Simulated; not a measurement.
# BiSb (model cell, started as rocksalt type): relaxing the cell for a phonon run

Task: relax BiSb (model cell, started as rocksalt type) tightly.

Calculated with an electronic-structure code; DFT PBE, scalar-relativistic, plane waves, PAW.

The structure was built from a prototype and need not be the compound's stable phase.

## 1. The structure

The structure is cubic, space group Fm-3m (No. 225). Conventional cell: a = 6.560 Å, b = 6.560 Å, c = 6.560 Å, α = 90.00°, β = 90.00°, γ = 90.00°. Bi has 6 Sb at 3.28 Å nearest. Nearest to Sb lie 6 Bi at 3.28 Å. Farther neighbours are not listed.

## 2. Probe on a coarse mesh

First a cheap look: the gap decides the mesh and the occupations, the pressure tells how far the cell has to move.

input.yaml reads:

```yaml
crystal:
  lattice:
    - [0.0, 3.28, 3.28]
    - [3.28, 0.0, 3.28]
    - [3.28, 3.28, 0.0]
  atoms:
    - { symbol: Bi, position: [0.0, 0.0, 0.0] }
    - { symbol: Sb, position: [0.5, 0.5, 0.5] }
kpoints:
  mp_grid: { grid: [6, 6, 6] }
hamiltonian:
  xc: pbe
scf:
  occupations: { method: gaussian, width: 0.1 }
output:
  forces: true
  stress: true
  eigenvalues: true
```

Run with:

```
$ dft run input.yaml --threads 4 --pin off --max-ram 7168MiB --backend cpu --events-out ev --progress --plain --runs-dir out
```

Numbers of over 12 decimals in the logs are rounded to 6 here.

Output:

```text
Engine: dft, aarch64-unknown-linux-gnu
Pseudopotentials: kind: paw
Pseudopotential: Bi, paw, valence charge 15, recommended cutoff 420 eV (normal), Bi.paw
Pseudopotential: Sb, paw, valence charge 15, recommended cutoff 420 eV (normal), Sb.paw
Functional definition: PBE
  parameter kappa = 0.804
  parameter beta = 0.066725
  exchange = pbe_x(kappa = kappa, mu = beta*pi^2/3)
[...]
--- Band table (eV; the first three rows and the last of 16) ---
  k-point 0: bands = [... 11 lower, 2.2870, 7.3222, 7.3222, 7.3222, 11.6099, 11.6099, 11.6099, 13.8572]
  k-point 1: bands = [... 11 lower, 1.6619, 7.4065, 7.4065, 7.5528, 10.6924, 10.7629, 10.7629, 13.6884]
  k-point 2: bands = [... 11 lower, 0.3757, 7.7231, 7.7231, 7.9240, 9.4315, 9.4344, 9.4344, 14.6673]
  k-point 15: bands = [... 11 lower, 0.1820, 4.3116, 5.1396, 7.2411, 10.5598, 12.6733, 13.6090, 14.3642]
[key lines of the parts left out:]
SCF converged after 7 iterations
Free energy (F): -18880.896763 eV
Fermi energy:    8.627155 eV
P = ⅓ Tr σ = -3.1864 GPa (-31.864 kbar)
```

The job ended after 0.47 s (4 threads of Arm Neoverse V2, shared host; peak memory 0.34 GiB; 1.5 s of CPU time).

This step gave:

| Quantity | Value |
| --- | --- |
| pressure | -3.186 GPa |
| volume per atom | 35.29 Å³ |
| gap on the k-mesh | 0 eV |

The coarse mesh shows no gap and a pressure of -3.2 GPa.

## 3. Bringing the structure to rest

The cell and atoms are relaxed, since residual forces and stress would shift the frequencies.

input.yaml, the sections that differ from step 2:

```yaml
kpoints:
  mp_grid: { grid: [10, 10, 10] }
output:
  forces: true
  stress: true
  eigenvalues: true
  write_density: true
  write_potential: true
  elf: true
  volumetric_format: npy
relax:
  adjacent_minimum: "off"
  f_tol: 0.005
  max_steps: 80
  cell: { stress_tol: 0.05 }
# crystal, hamiltonian, scf: as in step 2
```

Output:

```text
[...]
Crystal: 2 atoms, lattice volume = 70.575 Å³
Basis set: ecut = 420 eV, 1411 PW (Γ), exchange–correlation on 64×64×64 points (8 copies of the dense FFT grid, shifted against one another)
Bands: 19, of which v1, the nominal top of the filled ones, is band 15 counted from 1 (14 counted from 0)
Symmetry: 48 space group operations
[...]
k-points: 47 of 1000
[...]
SCF iter   1: F=—  HF=-18880.908685 eV  |F-HF|=—  |Δ(HF+E_count)|=         —  Δρ=1.24e-3  dr2=1.94e-3  ethr=1.77e-3  ⟨swp⟩=5.9  Hψ=4438  notcnv=0
[...]
SCF iter   6: F=-18880.906750 eV  HF=-18880.906750 eV  |F-HF|=5.14e-8  |Δ(HF+E_count)|=   2.84e-7  Δρ=8.47e-6  dr2=5.58e-8  ethr=3.33e-10  ⟨swp⟩=8.2  Hψ=6622  notcnv=0
SCF 1 converged in 6 iterations: F = -18880.906750 eV  dr2 = 5.58e-8
[...]
relax step   1: F+E_penalty+E_count = -18880.90674999 eV  Δ(F+E_penalty+E_count) = +0.000e0 eV  max|allowed force component| = 5.404e-29 eV/Å  Δτ_max = 0.0000 Å  P = -3.254 GPa  Ω = 70.575 Å³  (6 SCF iters, dr2 threshold 1.00e-7 eV, accepted)
Crystal: 2 atoms, lattice volume = 63.834 Å³
Basis set: ecut = 420 eV, 1243 PW (Γ), exchange–correlation on 64×64×64 points (8 copies of the dense FFT grid, shifted against one another)
[...]
iter 1 solved again at ethr=7.32e-6 eV; its pass at ethr=3.10e-3 eV (dr2=2.20e-3 eV) is discarded
[...]
SCF iter   6: F=-18880.958624 eV  HF=-18880.958624 eV  |F-HF|=1.41e-8  |Δ(HF+E_count)|=   5.82e-7  Δρ=6.38e-6  dr2=2.71e-8  ethr=6.67e-10  ⟨swp⟩=11.3  Hψ=7302  notcnv=0
SCF 2 converged in 6 iterations: F = -18880.958624 eV  dr2 = 2.71e-8
relax step   2: F+E_penalty+E_count = -18880.95862426 eV  Δ(F+E_penalty+E_count) = -5.187e-2 eV  max|allowed force component| = 2.794e-29 eV/Å  Δτ_max = 0.0000 Å  P = +1.284 GPa  Ω = 63.834 Å³  energy of the carried Pulay correction = +1.235e-3 eV  (6 SCF iters, dr2 threshold 2.00e-7 eV, accepted)
Crystal: 2 atoms, lattice volume = 65.606 Å³
[...]
SCF iter   5: F=-18880.964216 eV  HF=-18880.964216 eV  |F-HF|=5.45e-8  |Δ(HF+E_count)|=   7.01e-7  Δρ=7.43e-6  dr2=3.98e-8  ethr=6.67e-10  ⟨swp⟩=11.3  Hψ=7123  notcnv=0
SCF 3 converged in 5 iterations: F = -18880.964216 eV  dr2 = 3.98e-8
relax step   3: F+E_penalty+E_count = -18880.96421608 eV  Δ(F+E_penalty+E_count) = -5.592e-3 eV  max|allowed force component| = 1.374e-29 eV/Å  Δτ_max = 0.0000 Å  P = -0.175 GPa  Ω = 65.606 Å³  energy of the carried Pulay correction = +8.981e-4 eV  (5 SCF iters, dr2 threshold 2.00e-7 eV, accepted)
[...]
relax step   4: F+E_penalty+E_count = -18880.96438137 eV  Δ(F+E_penalty+E_count) = -1.653e-4 eV  max|allowed force component| = 9.861e-30 eV/Å  Δτ_max = 0.0000 Å  P = -0.007 GPa  Ω = 65.389 Å³  energy of the carried Pulay correction = +9.389e-4 eV  (3 SCF iters, dr2 threshold 7.66e-8 eV, accepted)
[...]
SCF iter   6: F=-18880.963365 eV  HF=-18880.963365 eV  |F-HF|=7.28e-12  |Δ(HF+E_count)|=  3.89e-10  Δρ=1.65e-7  dr2=1.31e-11  ethr=1.00e-12  ⟨swp⟩=5.0  Hψ=4803  notcnv=0
SCF 5 converged in 6 iterations: F = -18880.963365 eV  dr2 = 1.31e-11
relax step   5: F+E_penalty+E_count = -18880.96336494 eV  Δ(F+E_penalty+E_count) = +1.016e-3 eV  max|allowed force component| = 1.749e-29 eV/Å  Δτ_max = 0.0000 Å  P = -0.005 GPa  Ω = 65.389 Å³  stress off target by 5.28e-3 GPa  SCF on the basis re-selected at this cell (its energy is not comparable with the rows above)  (6 SCF iters)
basis re-selected at this cell: Δ(F+E_penalty+E_count) = +1.016e-3 eV, ΔP = +0.002 GPa vs the last step (what re-selecting the basis moved, of the pressure what is left beyond the Pulay correction that the steps carried, after the strain that the cell walked since its last selection, with what the two solves' SCF thresholds leave and, on support functions, any second-order correction that the steps lacked; it is no m [...]
SCF converged after 6 iterations
Free energy (F): -18880.963365 eV
[...]
Internal energy: -18880.957753 eV  (E = F + TS)
E sigma→0 (E₀):  -18880.960559 eV
Entropy (-TS):   -0.005612 eV (-2.806 meV/atom)
Fermi energy:    9.674471 eV
[...]
--- Stress (GPa, compression-positive) ---
       -0.005279      -0.000000      -0.000000
       -0.000000      -0.005279      -0.000000
       -0.000000       0.000000      -0.005279
  P = ⅓ Tr σ = -0.0053 GPa (-0.053 kbar)
--- Band table (eV; the first three rows and the last of 47) ---
  k-point 0: bands = [... 11 lower, 3.7115, 8.2889, 8.2889, 8.2889, 12.9056, 12.9056, 12.9056, 14.9065]
  k-point 1: bands = [... 11 lower, 3.3972, 8.3182, 8.3182, 8.4313, 12.4818, 12.5039, 12.5039, 14.7118]
  k-point 2: bands = [... 11 lower, 2.6245, 8.4177, 8.4177, 8.7151, 11.6591, 11.6721, 11.6721, 14.8010]
  k-point 46: bands = [... 11 lower, 1.0094, 5.1207, 5.6752, 8.8572, 11.0620, 14.1609, 15.3413, 15.7347]
--- Relaxed structure (4 steps of the walk, 4 accepted, 1 SCFs on fresh bases) ---
  F+E_penalty+E_count = -18880.96336494 eV   max|allowed force component| = 1.749e-29 eV/Å   (the final SCF, on the basis selected at the relaxed cell)
  cell:  # Å, volume = 65.3886 Å³
    - [0, 3.197598, 3.197598]
    - [3.197598, 0, 3.197598]
    - [3.197598, 3.197598, 0]
  atoms:
    - { symbol: Bi, position: [0, 0, 0] }
    - { symbol: Sb, position: [0.5, 0.5, 0.5] }
```

Elapsed: 4.9 s, on 4 threads; peak memory 0.41 GiB; 18 s of CPU time.

Relaxation path:

```csv
step,energy less that of the first step (eV),largest force component (eV/Å),pressure (GPa),volume (Å³)
1,0.0000,0.0000,-3.25,70.58
2,-0.0519,0.0000,1.28,63.83
3,-0.0575,0.0000,-0.18,65.61
4,-0.0576,0.0000,-0.01,65.39
5*,-0.0566,0.0000,-0.01,65.39
```

Relaxation steps marked * repeat the geometry before them on a plane-wave basis chosen anew for their cell, so energy and pressure can jump there.

The run keeps the 48 symmetry operations that it works with, so distortions that break them were not tested.

```csv
"conventional cell, symmetrised",before,after,change
a (Å),6.560,6.395,-2.5 %
b (Å),6.560,6.395,-2.5 %
c (Å),6.560,6.395,-2.5 %
volume (Å³/atom),35.29,32.69,-7.3 %
```

The relaxed structure:

```xyz
2
Lattice="0.0000 3.1976 3.1976 3.1976 0.0000 3.1976 3.1976 3.1976 0.0000" Properties=species:S:1:pos:R:3 pbc="T T T"
Bi    0.0000    0.0000    0.0000
Sb    3.1976    3.1976    3.1976
```

This step gave:

* pressure: -0.005279 GPa
* volume per atom: 32.69 Å³

Valence density in the ac plane of the conventional cell at fractional y = 0.000, with atoms of Bi and Sb within 0.2 Å of it. It is the smooth field of the valence electrons, not physical close to the nuclei.

Ten steps, logarithmic in the rise over the least value, from '_' (0 e/Å³) to '@' (19 e/Å³), each cell a mean:
```
##**==::....::++%%@@##--::....--**##
**++--..__..::--++**==::..__..::==**
--::..______..::::--::..______..::--
....__________........__________....
....____________......____________..
::....________..::::....________..::
==--::..____..--==++==::..____..::--
##**--......::++**##**==......::==##
@@##==::....--**##%%##++::....--**@@
@@##--::....--**####**==::....::++%%
**==::..__..::==****++--..__..::--++
--::..______..::----::..______..::::
....__________........__________....
....____________......____________..
::....________..::::....________..::
++==::..____..::--==--::..____..--==
##**==......::==####**--......::++**
%%##++::....--**@@@@##==::....--**##
```
Columns run along a (6.4 Å), rows up along c (6.4 Å), edges of the conventional cell, whose origin can differ from the input's. Atoms in or near the plane, at fractional coordinates: Bi at (0.00, 0.00), Bi at (0.50, 0.50), Sb at (0.50, 0.00), Sb at (0.00, 0.50).

Electrostatic potential energy in the ac plane of the conventional cell at fractional y = 0.000, with atoms of Bi and Sb within 0.2 Å of it. With pseudopotentials it is smooth inside the atoms' cores, unlike the true potential.

Ten even steps from '0' (-79 eV) to '9' (13 eV), each cell a mean:
```
016899866667899730
247999876678999863
789999988789999987
999999999999999999
999999999999999999
899999998899999998
778999976578999987
667999841027999876
667899720005899766
667899730016899866
678999863247999876
789999987789999988
999999999999999999
999999999999999999
899999998899999998
578999987778999976
027999876667999841
005899766667899720
```
Columns run along a (6.4 Å; values clipped at the 3rd and 97th percentile), rows up along c (6.4 Å), edges of the conventional cell, whose origin can differ from the input's. Atoms in or near the plane, at fractional coordinates: Bi at (0.00, 0.00), Bi at (0.50, 0.50), Sb at (0.50, 0.00), Sb at (0.00, 0.50).

ELF in the ac plane of the conventional cell at fractional y = 0.000, with atoms of Bi and Sb within 0.2 Å of it. It is the smooth field of the valence electrons, not physical close to the nuclei.

Values, 10 rows by 16 columns, each cell a mean:
```
0.20 0.33 0.42 0.39 0.46 0.46 0.30 0.12 0.08 0.22 0.40 0.50 0.40 0.40 0.39 0.24
0.42 0.40 0.34 0.24 0.26 0.41 0.46 0.43 0.43 0.45 0.46 0.32 0.22 0.30 0.38 0.41
0.48 0.43 0.31 0.17 0.13 0.22 0.36 0.44 0.45 0.40 0.28 0.15 0.13 0.25 0.39 0.47
0.34 0.40 0.46 0.39 0.28 0.34 0.40 0.41 0.40 0.41 0.37 0.29 0.32 0.46 0.44 0.37
0.03 0.16 0.38 0.50 0.42 0.41 0.37 0.17 0.19 0.28 0.42 0.40 0.48 0.45 0.26 0.06
0.08 0.22 0.40 0.50 0.40 0.40 0.39 0.24 0.20 0.33 0.42 0.39 0.46 0.46 0.30 0.12
0.43 0.45 0.46 0.32 0.22 0.30 0.38 0.41 0.42 0.40 0.34 0.24 0.26 0.41 0.46 0.43
0.45 0.40 0.28 0.15 0.13 0.25 0.39 0.47 0.48 0.43 0.31 0.17 0.13 0.22 0.36 0.44
0.40 0.41 0.37 0.29 0.32 0.46 0.44 0.37 0.34 0.40 0.46 0.39 0.28 0.34 0.40 0.41
0.19 0.28 0.42 0.40 0.48 0.45 0.26 0.06 0.03 0.16 0.38 0.50 0.42 0.41 0.37 0.17
```
Columns run along a (6.4 Å), rows up along c (6.4 Å), edges of the conventional cell, whose origin can differ from the input's. Atoms in or near the plane, at fractional coordinates: Bi at (0.00, 0.00), Bi at (0.50, 0.50), Sb at (0.50, 0.00), Sb at (0.00, 0.50).

In this step the volume went from 35.29 to 32.69 Å³/atom.

## 4. Tight relaxation

Phonons need a cell at rest on their own settings, so the relaxation is repeated with tight tolerances on forces and stress, using the mesh and the filling of the phonon run that follows.

input.yaml reads:

```yaml
crystal:
  lattice:
    - [0.0, 3.1975984239, 3.1975984239]
    - [3.1975984239, 0.0, 3.1975984239]
    - [3.1975984239, 3.1975984239, 0.0]
  atoms:
    - { symbol: Bi, position: [0.0, 0.0, 0.0] }
    - { symbol: Sb, position: [0.5, 0.5, 0.5] }
kpoints:
  mp_grid: { grid: [12, 12, 12] }
hamiltonian:
  xc: pbe
scf:
  occupations: { method: methfessel_paxton, width: 0.15 }
output:
  forces: true
  stress: true
  eigenvalues: true
relax:
  adjacent_minimum: "off"
  f_tol: 0.001
  max_steps: 60
  cell: { stress_tol: 0.01 }
```

Output:

```text
[...]
Crystal: 2 atoms, lattice volume = 65.389 Å³
Basis set: ecut = 420 eV, 1243 PW (Γ), exchange–correlation on 64×64×64 points (8 copies of the dense FFT grid, shifted against one another)
Bands: 19, of which v1, the nominal top of the filled ones, is band 15 counted from 1 (14 counted from 0)
[... 1 set-up line as in the run before ...]
[...]
k-points: 72 of 1728
[...]
k-point 71: bands = [... 11 lower, 0.9333, 5.3805, 5.3805, 9.7508, 10.0729, 15.0015, 15.0015, 15.6526]
--- Relaxed structure (2 steps of the walk, 2 accepted, 1 SCFs on fresh bases) ---
[...]
cell:  # Å, volume = 65.4096 Å³
    - [0, 3.197941, 3.197941]
    - [3.197941, 0, 3.197941]
    - [3.197941, 3.197941, 0]
  atoms:
    - { symbol: Bi, position: [0, 0, 0] }
    - { symbol: Sb, position: [0.5, 0.5, 0.5] }
[key lines of the parts left out:]
SCF converged after 8 iterations
Free energy (F): -18880.962845 eV
Fermi energy:    9.703186 eV
P = ⅓ Tr σ = -0.0056 GPa (-0.056 kbar)
```

Run time: 3.8 s. Hardware: 4 threads; peak memory 0.43 GiB.

Little changed from the start: no atom moved by 0.005 Å and no cell edge by 0.1 %.

This step gave:

```
pressure        : -0.005567 GPa
volume per atom : 32.70 Å³
```

The forces vanish by symmetry and the pressure is -0.006 GPa, within the tolerances set. The cell now holds 32.70 Å³/atom.

## 5. What came out

* space group after relaxation (within 0.01 Å): Fm-3m
* lattice constant a: 6.396 Å
* lattice constant b: 6.396 Å
* lattice constant c: 6.396 Å
* volume per atom: 32.7 Å³

**Reading.** The forces vanish by symmetry and the pressure is -0.006 GPa, within the tolerances set. The cell now holds 32.70 Å³/atom. The relaxation keeps the symmetry of its start, so it says nothing on stability against lower symmetry. Spin-orbit coupling is left out, which can matter for the heavy elements here. The starting cell was built on a prototype and not taken from a measurement, so the phase need not exist.

[Logs are printed without paths, hosts, clocks, repeated set-up lines and the standing remarks that a program may print on its own settings, such as how far it seeks lower states.]

[Hosts, paths, dates, database ids (printed as entryN), source tags and the programs' standing remarks are cut or masked in the printed files.]
